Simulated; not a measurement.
**LaGaO3/LaScO3: band offsets and transmission through a thin layer**

Wanted: offsets, T(E) and decay with thickness for LaGaO3/LaScO3. The lead is LaGaO3 perovskite(001) and the layer set into it LaScO3 perovskite(001), on a common net of side 4.07 Å (+3.6 % and +0.0 % against typed lattice constants near PBE's). Layer spacings come from each crystal relaxed along the normal on that net, and the joins take the mean spacing. The first steps treat the bulk crystals alone. PBEsol has lattice constants of its own, so the true strain differs.

Method: PBEsol DFT, plane waves, PAW files, in the first sound run; inputs show where later runs differ.

The structure was built from a prototype and need not be the compound's stable phase.

## (1) The structure

It takes space group Pm-3m (No. 221, cubic). The conventional cell has a = 4.070 Å, b = 4.070 Å, c = 4.070 Å, α = 90.00°, β = 90.00°, γ = 90.00°. Nearest to O lie 2 Sc at 2.04 Å and 4 La at 2.88 Å. Nearest to La lie 12 O at 2.88 Å. Nearest to Sc lie 6 O at 2.04 Å. Farther neighbours and most contacts between anions are not listed.

## (2) Relaxing along the normal, strain 0, crystal LaScO3 perovskite(001)

The crystal is held to the common net and relaxed along the normal.

input.yaml reads:

```yaml
crystal:
  lattice:
    - [4.07, 0.0, 0.0]
    - [0.0, 4.07, 0.0]
    - [0.0, 0.0, 4.07]
  atoms:
    - { symbol: O, position: [0.5, 0.5, 0.0] }
    - { symbol: La, position: [0.0, 0.0, 0.0] }
    - { symbol: O, position: [0.5, 0.0, 0.5] }
    - { symbol: O, position: [0.0, 0.5, 0.5] }
    - { symbol: Sc, position: [0.5, 0.5, 0.5] }
kpoints:
  mp_grid: { grid: [6, 6, 6] }
scf:
  occupations: { method: fixed }
  max_iter: 120
hamiltonian:
  xc: pbesol
output: {}
relax:
  f_tol: 0.01
  max_steps: 40
  cell: { fix: [a, b, angles] }
```

Run with:

```sh
> dft run input.yaml --threads 8 --pin off --max-ram 20480MiB --backend cpu --events-out ev --progress --plain --runs-dir out
```

Numbers of over 12 decimals in the logs are rounded to 6 here.

Log:

```text
Warning: crystal.symmetry: narrowed to the stabiliser of the fixed cell quantities (relax.cell.fix) — unitary ops 48 → 16. The narrowing is safe, since a smaller group never makes results wrong: the run goes on under it, on as many k-points as the starting group would need, or more. Excluded: 32 operations that would move a fixed cell quantity at a test strain (relax.cell.fix fixes a, b, alpha, beta, gamma). The cell can leave their symmetry as it relaxes.
Engine: dft, x86_64-unknown-linux-gnu
Pseudopotentials: kind: paw
Pseudopotential: O, paw, valence charge 6, recommended cutoff 420 eV (normal), O.paw
Pseudopotential: La, paw, valence charge 11, recommended cutoff 420 eV (normal), La.paw
Pseudopotential: Sc, paw, valence charge 11, recommended cutoff 420 eV (normal), Sc.paw
Functional definition: PBEsol
  exchange = pbesol_x
  correlation = pbesol_c
Crystal: 5 atoms, lattice volume = 67.419 Å³
Basis set: ecut = 420 eV, 1357 PW (Γ), exchange–correlation on 60×60×60 points (8 copies of the dense FFT grid, shifted against one another)
Bands: 25, of which v1, the nominal top of the filled ones, is band 20 counted from 1 (19 counted from 0)
Symmetry: 16 space group operations
k-points: 40 of 216
Non-local potential: O, projectors of the file, l = 0: 2, l = 1: 2, l = 2: 1
Non-local potential: La, projectors of the file, l = 0: 3, l = 1: 2, l = 2: 2, l = 3: 3
Non-local potential: Sc, projectors of the file, l = 0: 3, l = 1: 2, l = 2: 3, l = 3: 1
PAW form: soft (Blöchl's): semilocal exchange-correlation on the pseudo side does not see the compensation charge
PAW frozen core: O, regenerated for the run's functional, and the local potential with it (the file was generated under x = pbe(κ = 0.804, μ = 0.219515), c = pbe(β = 0.066725))
PAW frozen core: La, regenerated for the run's functional, and the local potential with it (the file was generated under x = pbe(κ = 0.804, μ = 0.219515), c = pbe(β = 0.066725))
PAW frozen core: Sc, regenerated for the run's functional, and the local potential with it (the file was generated under x = pbe(κ = 0.804, μ = 0.219515), c = pbe(β = 0.066725))
PAW one-centre angular grid: O, 110 points (default); XC on 64 Gauss nodes
PAW one-centre angular grid: La, 590 points (default); XC on 64 Gauss nodes
PAW one-centre angular grid: Sc, 590 points (default); XC on 64 Gauss nodes
Initial density: superposition of atomic densities (neutral atoms: chi_scale 0, normalization atom), corrected by the library's trained network
Initial wavefunctions: pseudopotential atomic-orbital guess
Functional: x = pbesol(κ = 0.804, μ = 0.123457), c = pbesol(β = 0.046)
SCF iter   1: F=—  HF=-9964.556387 eV  |F-HF|=—  |Δ(HF+E_count)|=         —  Δρ=1.62e-2  dr2=1.48e-1  ethr=1.77e-3  ⟨swp⟩=3.0  Hψ=3726  notcnv=0  defer=44
preconditioner: auto → Resta (q_TF=auto, 2.501 Å⁻¹)  ε∞=5.1  [insulator: Δε(μ)=2.562 eV  Ē_g=13.345 eV  n_scr=18 (ndim 8)  ℏωp=27.1 eV  f_vac=0.000  ε∞_Penn≈5.1]
SCF iter   2: F=—  HF=-9964.525637 eV  |F-HF|=—  |Δ(HF+E_count)|=   3.07e-2  Δρ=5.16e-3  dr2=1.48e-2  ethr=3.71e-4  ⟨swp⟩=2.0  Hψ=1904  notcnv=0  defer=44
SCF iter   3: F=—  HF=-9964.522464 eV  |F-HF|=—  |Δ(HF+E_count)|=   3.17e-3  Δρ=1.52e-3  dr2=1.33e-3  ethr=3.71e-5  ⟨swp⟩=2.1  Hψ=1513  notcnv=0  defer=104
SCF iter   4: F=—  HF=-9964.522262 eV  |F-HF|=—  |Δ(HF+E_count)|=   2.02e-4  Δρ=3.19e-4  dr2=4.35e-5  ethr=3.33e-6  ⟨swp⟩=2.1  Hψ=1846  notcnv=0  defer=117
SCF iter   5: F=—  HF=-9964.522415 eV  |F-HF|=—  |Δ(HF+E_count)|=   1.53e-4  Δρ=4.17e-5  dr2=1.33e-6  ethr=1.09e-7  ⟨swp⟩=2.4  Hψ=1815  notcnv=0  defer=117
SCF iter   6: F=-9964.522415 eV  HF=-9964.522415 eV  |F-HF|=1.04e-7  |Δ(HF+E_count)|=   2.86e-7  Δρ=1.44e-5  dr2=8.13e-8  ethr=2.50e-10  ⟨swp⟩=4.6  Hψ=3692  notcnv=0
SCF 1 converged in 6 iterations: F = -9964.522415 eV  dr2 = 8.13e-8
  greatest PAW one-centre occupation: 0.998 electrons in one spin orbital (limit 2), on the Sc atom at site 4 (counted from 0), in its partial waves of l = 0
relax step   1: F+E_penalty+E_count = -9964.52241525 eV  Δ(F+E_penalty+E_count) = +0.000e0 eV  max|allowed force component| = 3.581e-29 eV/Å  Δτ_max = 0.0000 Å  P = -5.504 GPa  Ω = 67.419 Å³  fix = [a, b, alpha, beta, gamma]  reactions: a -5.504, b -5.504 GPa  (6 SCF iters, dr2 threshold 1.00e-7 eV, accepted)
Crystal: 5 atoms, lattice volume = 66.501 Å³
Basis set: ecut = 420 eV, 1341 PW (Γ), exchange–correlation on 60×60×60 points (8 copies of the dense FFT grid, shifted against one another)
Initial density: handed on by an earlier stage of this run
Initial wavefunctions: those handed on with the density
iter 1 solved again at ethr=9.73e-6 eV; its pass at ethr=3.10e-3 eV (dr2=3.89e-3 eV) is discarded
SCF iter   1: F=—  HF=-9964.545057 eV  |F-HF|=—  |Δ(HF+E_count)|=         —  Δρ=2.57e-3  dr2=3.87e-3  ethr=9.73e-6  ⟨swp⟩=3.0  Hψ=5337  notcnv=0  defer=94
preconditioner: auto → Resta (q_TF=auto, 2.507 Å⁻¹)  ε∞=5.1  [insulator: Δε(μ)=2.693 eV  Ē_g=13.485 eV  n_scr=18 (ndim 8)  ℏωp=27.3 eV  f_vac=0.000  ε∞_Penn≈5.1]
SCF iter   2: F=—  HF=-9964.544233 eV  |F-HF|=—  |Δ(HF+E_count)|=   8.24e-4  Δρ=1.12e-3  dr2=5.73e-4  ethr=9.68e-6  ⟨swp⟩=2.3  Hψ=1635  notcnv=0  defer=120
SCF iter   3: F=—  HF=-9964.544111 eV  |F-HF|=—  |Δ(HF+E_count)|=   1.22e-4  Δρ=5.15e-4  dr2=1.47e-4  ethr=1.43e-6  ⟨swp⟩=2.7  Hψ=1610  notcnv=0  defer=97
SCF iter   4: F=—  HF=-9964.544249 eV  |F-HF|=—  |Δ(HF+E_count)|=   1.39e-4  Δρ=2.31e-4  dr2=3.26e-5  ethr=3.67e-7  ⟨swp⟩=1.9  Hψ=1395  notcnv=0  defer=17
SCF iter   5: F=—  HF=-9964.544242 eV  |F-HF|=—  |Δ(HF+E_count)|=   7.00e-6  Δρ=5.14e-5  dr2=1.78e-6  ethr=8.15e-8  ⟨swp⟩=2.3  Hψ=1596  notcnv=0  defer=18
SCF iter   6: F=-9964.544242 eV  HF=-9964.544242 eV  |F-HF|=1.59e-7  |Δ(HF+E_count)|=   1.28e-7  Δρ=1.87e-5  dr2=2.14e-7  ethr=1.25e-9  ⟨swp⟩=4.7  Hψ=3684  notcnv=0
SCF 2 converged in 6 iterations: F = -9964.544242 eV  dr2 = 2.14e-7
relax step   2: F+E_penalty+E_count = -9964.54424194 eV  Δ(F+E_penalty+E_count) = -2.183e-2 eV  max|allowed force component| = 1.199e-29 eV/Å  Δτ_max = 0.0000 Å  P = -3.301 GPa  Ω = 66.501 Å³  energy of the carried Pulay correction = +3.239e-3 eV  fix = [a, b, alpha, beta, gamma]  reactions: a -4.510, b -4.510 GPa  (6 SCF iters, dr2 threshold 5.00e-7 eV, accepted)
Crystal: 5 atoms, lattice volume = 66.325 Å³
Basis set: ecut = 420 eV, 1325 PW (Γ), exchange–correlation on 60×60×60 points (8 copies of the dense FFT grid, shifted against one another)
iter 1 solved again at ethr=4.10e-7 eV; its pass at ethr=3.10e-3 eV (dr2=1.64e-4 eV) is discarded
SCF iter   1: F=—  HF=-9964.545181 eV  |F-HF|=—  |Δ(HF+E_count)|=         —  Δρ=5.18e-4  dr2=1.58e-4  ethr=4.10e-7  ⟨swp⟩=2.4  Hψ=4482  notcnv=0  defer=17
automatic band count: iteration 1 solves 24 bands in place of 25: the levels show a gap, and the empty bands left out lie too high to hold charge; the band table lists the bands solved (type scf.n_extra_bands for more)
preconditioner: auto → Resta (q_TF=auto, 2.508 Å⁻¹)  ε∞=5.1  [insulator: Δε(μ)=2.630 eV  Ē_g=13.447 eV  n_scr=18 (ndim 8)  ℏωp=27.4 eV  f_vac=0.000  ε∞_Penn≈5.1]
SCF iter   2: F=—  HF=-9964.545319 eV  |F-HF|=—  |Δ(HF+E_count)|=   1.39e-4  Δρ=2.22e-4  dr2=2.27e-5  ethr=3.95e-7  ⟨swp⟩=2.1  Hψ=1499  notcnv=0  defer=22
SCF iter   3: F=—  HF=-9964.545314 eV  |F-HF|=—  |Δ(HF+E_count)|=   4.76e-6  Δρ=1.03e-4  dr2=5.89e-6  ethr=5.67e-8  ⟨swp⟩=2.0  Hψ=1558  notcnv=0  defer=19
SCF iter   4: F=—  HF=-9964.545313 eV  |F-HF|=—  |Δ(HF+E_count)|=   1.03e-6  Δρ=4.66e-5  dr2=1.36e-6  ethr=1.47e-8  ⟨swp⟩=1.7  Hψ=1256  notcnv=0  defer=17
SCF iter   5: F=-9964.545313 eV  HF=-9964.545313 eV  |F-HF|=2.35e-8  |Δ(HF+E_count)|=   2.77e-7  Δρ=1.07e-5  dr2=7.90e-8  ethr=1.25e-9  ⟨swp⟩=4.5  Hψ=3590  notcnv=0
SCF 3 converged in 5 iterations: F = -9964.545313 eV  dr2 = 7.90e-8
relax step   3: F+E_penalty+E_count = -9964.54531310 eV  Δ(F+E_penalty+E_count) = -1.071e-3 eV  max|allowed force component| = 2.907e-29 eV/Å  Δτ_max = 0.0000 Å  P = -2.851 GPa  Ω = 66.325 Å³  energy of the carried Pulay correction = +3.863e-3 eV  fix = [a, b, alpha, beta, gamma]  reactions: a -4.311, b -4.311 GPa  (5 SCF iters, dr2 threshold 5.00e-7 eV, accepted)
[...]
relax step   4: F+E_penalty+E_count = -9964.54527067 eV  Δ(F+E_penalty+E_count) = +4.243e-5 eV  max|allowed force component| = 7.415e-30 eV/Å  Δτ_max = 0.0000 Å  P = -2.884 GPa  Ω = 66.338 Å³  energy of the carried Pulay correction = +3.818e-3 eV  fix = [a, b, alpha, beta, gamma]  reactions: a -4.326, b -4.326 GPa  (4 SCF iters, dr2 threshold 1.19e-8 eV, accepted)
[...]
relax step   5: F+E_penalty+E_count = -9964.54182580 eV  Δ(F+E_penalty+E_count) = +3.445e-3 eV  max|allowed force component| = 9.190e-30 eV/Å  Δτ_max = 0.0000 Å  P = -2.972 GPa  Ω = 66.338 Å³  fix = [a, b, alpha, beta, gamma]  reactions: a -4.381, b -4.381 GPa  stress off target by 1.54e-1 GPa on what of the cell is left free  SCF on the basis re-selected at this cell (its energy is not comparable with the rows above)  (7 SCF iters)
[...]
relax step   6: F+E_penalty+E_count = -9964.54194142 eV  Δ(F+E_penalty+E_count) = -1.156e-4 eV  max|allowed force component| = 8.307e-29 eV/Å  Δτ_max = 0.0000 Å  P = -2.899 GPa  Ω = 66.309 Å³  energy of the carried Pulay correction = +1.022e-4 eV  fix = [a, b, alpha, beta, gamma]  reactions: a -4.350, b -4.350 GPa  (4 SCF iters, dr2 threshold 5.90e-8 eV, accepted)
iter 1 solved again at ethr=7.16e-9 eV; its pass at ethr=3.10e-3 eV (dr2=2.86e-6 eV) is discarded
SCF iter   1: F=—  HF=-9964.541850 eV  |F-HF|=—  |Δ(HF+E_count)|=         —  Δρ=1.37e-5  dr2=4.88e-8  ethr=7.16e-9  ⟨swp⟩=3.5  Hψ=6790  notcnv=0  defer=81
preconditioner: auto → Resta (q_TF=auto, 2.508 Å⁻¹)  ε∞=5.1  [insulator: Δε(μ)=2.618 eV  Ē_g=13.474 eV  n_scr=18 (ndim 8)  ℏωp=27.4 eV  f_vac=0.000  ε∞_Penn≈5.1]
SCF iter   2: F=—  HF=-9964.541859 eV  |F-HF|=—  |Δ(HF+E_count)|=   8.86e-6  Δρ=7.69e-6  dr2=2.17e-8  ethr=1.22e-10  ⟨swp⟩=3.0  Hψ=2413  notcnv=0  defer=81
SCF iter   3: F=—  HF=-9964.541859 eV  |F-HF|=—  |Δ(HF+E_count)|=  9.71e-10  Δρ=4.23e-6  dr2=4.97e-9  ethr=5.44e-11  ⟨swp⟩=2.0  Hψ=1336  notcnv=0  defer=81
SCF iter   4: F=—  HF=-9964.541859 eV  |F-HF|=—  |Δ(HF+E_count)|=   1.58e-9  Δρ=1.46e-6  dr2=1.06e-9  ethr=1.24e-11  ⟨swp⟩=1.5  Hψ=1191  notcnv=0  defer=81
SCF iter   5: F=—  HF=-9964.541859 eV  |F-HF|=—  |Δ(HF+E_count)|=  2.55e-11  Δρ=5.98e-7  dr2=6.43e-11  ethr=2.64e-12  ⟨swp⟩=2.1  Hψ=1577  notcnv=0  defer=81
SCF iter   6: F=-9964.541859 eV  HF=-9964.541859 eV  |F-HF|=3.64e-12  |Δ(HF+E_count)|=  3.46e-11  Δρ=2.51e-7  dr2=1.33e-11  ethr=1.00e-12  ⟨swp⟩=4.0  Hψ=3329  notcnv=0
SCF 7 converged in 6 iterations: F = -9964.541859 eV  dr2 = 1.33e-11
relax step   7: F+E_penalty+E_count = -9964.54185853 eV  Δ(F+E_penalty+E_count) = +8.289e-5 eV  max|allowed force component| = 1.079e-28 eV/Å  Δτ_max = 0.0000 Å  P = -2.901 GPa  Ω = 66.309 Å³  fix = [a, b, alpha, beta, gamma]  reactions: a -4.350, b -4.350 GPa  stress off target by 1.20e-3 GPa on what of the cell is left free  SCF on the basis re-selected at this cell (its energy is not comparable with the rows above)  (6 SCF iters)
basis re-selected at this cell: Δ(F+E_penalty+E_count) = +8.289e-5 eV, ΔP = -0.001 GPa vs the last step (what re-selecting the basis moved, of the pressure what is left beyond the Pulay correction that the steps carried, after the strain that the cell walked since its last selection, with what the two solves' SCF thresholds leave and, on support functions, any second-order correction that the steps lacked; it is no m [...]
SCF converged after 6 iterations
Free energy (F): -9964.541859 eV
Harris-Foulkes:  -9964.541859 eV  (|F-HF|=3.64e-12)
Internal energy: -9964.541859 eV  (E = F + TS)
E sigma→0 (E₀):  -9964.541859 eV
Fermi energy:    10.567749 eV
--- Per-component energies (eV) ---
  E_band       = -103.585271
  E_kinetic    = 979.551681
  E_local      = -1988.652299  (includes V_loc(G=0)·N_el)
  E_nonlocal   = 322.710694
  E_hartree    = 715.013824
  E_xc         = -463.189611
  E_vxc        = -560.247646  (∫ρ·V_xc dr)
  E_paw        = -6717.138737  (= ΣΔE_a)
  E_vpaw       = -286.982577  (= ΣTr[D̂ρ^β])
  E_aug_tail   = 0.007285  (compensation charges beyond the density's cutoff)
  E_ewald      = -2813.249095
  E_core_change = 0.404398  (= ΣΔE_core)
  E_smearing   = -0.000000  (= −TS)
  E_closure    = 0.000000  (closes the sum)
  Σ components = -9964.541859   (vs F -9964.541859, Δ=0.00e0)
--- Forces (eV/Å), atoms counted from 1 ---
  atom   1  O      0.00000000    -0.00000000    -0.00000000
  atom   2  La     0.00000000     0.00000000     0.00000000
  atom   3  O     -0.00000000    -0.00000000    -0.00000000
  atom   4  O      0.00000000    -0.00000000     0.00000000
  atom   5  Sc     0.00000000    -0.00000000    -0.00000000
  max |Σ_I F_I| component: 3.44e-28 eV/Å
--- Stress (GPa, compression-positive) ---
       -4.350331       0.000000       0.000000
        0.000000      -4.350331       0.000000
        0.000000       0.000000      -0.001199
  P = ⅓ Tr σ = -2.9006 GPa (-29.006 kbar)
--- Relaxed structure (5 steps of the walk, 5 accepted, 2 SCFs on fresh bases) ---
  F+E_penalty+E_count = -9964.54185853 eV   max|allowed force component| = 1.079e-28 eV/Å   (the final SCF, on the basis selected at the relaxed cell)
  cell:  # Å, volume = 66.3094 Å³
    - [4.07, 0.0, 0.0]
    - [0.0, 4.07, 0.0]
    - [0.0, 0.0, 4.003006]
  atoms:
    - { symbol: O, position: [0.500000, 0.500000, 0.0] }
    - { symbol: La, position: [0, 0, 0.0] }
    - { symbol: O, position: [0.500000, 0, 0.5] }
    - { symbol: O, position: [0, 0.500000, 0.5] }
    - { symbol: Sc, position: [0.500000, 0.500000, 0.5] }
```

The job ended after 1.8 s (8 threads of AMD EPYC 9R45, shared host; peak memory 0.57 GiB; 9.7 s of CPU time).

Step by step:

```csv
step,energy less that of the first step (eV),largest force component (eV/Å),pressure (GPa),volume (Å³)
1,0.0000,0.0000,-5.50,67.42
2,-0.0218,0.0000,-3.30,66.50
3,-0.0229,0.0000,-2.85,66.33
4,-0.0229,0.0000,-2.88,66.34
5*,-0.0194,0.0000,-2.97,66.34
6,-0.0195,0.0000,-2.90,66.31
7*,-0.0194,0.0000,-2.90,66.31
```

Relaxation steps marked * repeat the geometry before them on a plane-wave basis chosen anew for their cell, so energy and pressure can jump there.

```csv
cell as run,before,after,change
a (Å),4.070,4.070,+0.0 %
b (Å),4.070,4.070,+0.0 %
c (Å),4.070,4.003,-1.6 %
volume (Å³/atom),13.48,13.26,-1.6 %
```

The relaxed structure:

```xyz
5
Lattice="4.0700 0.0000 0.0000 0.0000 4.0700 0.0000 0.0000 0.0000 4.0030" Properties=species:S:1:pos:R:3 pbc="T T T"
O     2.0350    2.0350    0.0000
La    0.0000    0.0000    0.0000
O     2.0350    0.0000    2.0015
O     0.0000    2.0350    2.0015
Sc    2.0350    2.0350    2.0015
```

This step gave:

| Quantity | Value |
| --- | --- |
| free energy | -9964.5419 eV |
| Fermi energy | 10.57 eV |
| pressure | -2.901 GPa |

The cell shrank by 1.6 % in volume.

## (3) Band edges, strain 0, crystal LaScO3 perovskite(001)

The band edges of this cell are searched, off the mesh as well.

Edit input.yaml of step 2 so:

```diff
@@ -4,3 +4,3 @@
     - [0.0, 4.07, 0.0]
-    - [0.0, 0.0, 4.07]
+    - [0.0, 0.0, 4.0030056416]
   atoms:
@@ -13,2 +13,3 @@
   mp_grid: { grid: [6, 6, 6] }
+  band_path: { path: [VBM, CBM], npoints: 24 }
 scf:
@@ -18,6 +19,7 @@
   xc: pbesol
-output: {}
-relax:
-  f_tol: 0.01
-  max_steps: 40
-  cell: { fix: [a, b, angles] }
+output:
+  eigenvalues: true
+checkpoint:
+  write: LaScO3.run
+  compress: false
+  write_wavefunctions: false
```

Log:

```text
[...]
Crystal: 5 atoms, lattice volume = 66.309 Å³
Basis set: ecut = 420 eV, 1325 PW (Γ)
Bands: 25, of which v1, the nominal top of the filled ones, is band 20 counted from 1 (19 counted from 0)
Symmetry: 16 space group operations
[...]
k-points: 40 of 216
[...]
SCF iter   1: F=—  HF=-9964.575601 eV  |F-HF|=—  |Δ(HF+E_count)|=         —  Δρ=1.63e-2  dr2=1.45e-1  ethr=1.77e-3  ⟨swp⟩=3.0  Hψ=3760  notcnv=0  defer=54
[...]
SCF iter   7: F=-9964.541822 eV  HF=-9964.541822 eV  |F-HF|=6.19e-8  |Δ(HF+E_count)|=   4.78e-8  Δρ=1.06e-5  dr2=4.03e-8  ethr=2.50e-10  ⟨swp⟩=6.4  Hψ=3855  notcnv=0
SCF 1 converged in 7 iterations: F = -9964.541822 eV  dr2 = 4.03e-8
[...]
NSCF: frozen V_eff on 40 k-points
[...]
SCF converged after 7 iterations
Free energy (F): -9964.541822 eV
[...]
Internal energy: -9964.541822 eV  (E = F + TS)
E sigma→0 (E₀):  -9964.541822 eV
Fermi energy:    10.567576 eV
[...]
--- Band table (eV; the first three rows and the last of 40) ---
  k-point 0: bands = [... 16 lower, 9.1897, 10.4918, 10.4918, 10.5676, 13.1853, 13.3737, 13.7805, 13.9384, ... 1 higher]
  k-point 1: bands = [... 16 lower, 8.9567, 9.8496, 10.3861, 10.3861, 13.4106, 13.6244, 13.6387, 13.8775, ... 1 higher]
  k-point 2: bands = [... 16 lower, 8.6531, 8.6816, 10.2226, 10.2226, 13.5261, 13.5593, 13.7619, 13.8405, ... 1 higher]
  k-point 39: bands = [... 16 lower, 7.7760, 10.2562, 10.3633, 10.3633, 13.6648, 13.6893, 13.6893, 13.8862, ... 1 higher]
```

Wall time 0.74 s (8 threads); peak memory 0.53 GiB.

Numbers from this step:

```yaml
free_energy: -9964.5418 eV
gap_on_the_k_mesh: 2.618 eV
gap_on_path: 2.618 eV, by band count; negative where bands overlap
edge_places_on_path: 0, 0 1/A along the path
```

Levels at VBM (eV): -2.20, -2.20, -2.10, -1.39, -1.39, -1.38, -0.08, -0.08, 0.00, 2.62, 2.81, 3.21, 3.37, 3.37.

The searched edges give 2.62 eV, as on the mesh.

[end of part 1 of 5]

[Logs are printed without paths, hosts, clocks, repeated set-up lines and the standing remarks that a program may print on its own settings, such as how far it seeks lower states.]

[Hosts, paths, dates, database ids (printed as entryN), source tags and the programs' standing remarks are cut or masked in the printed files.]
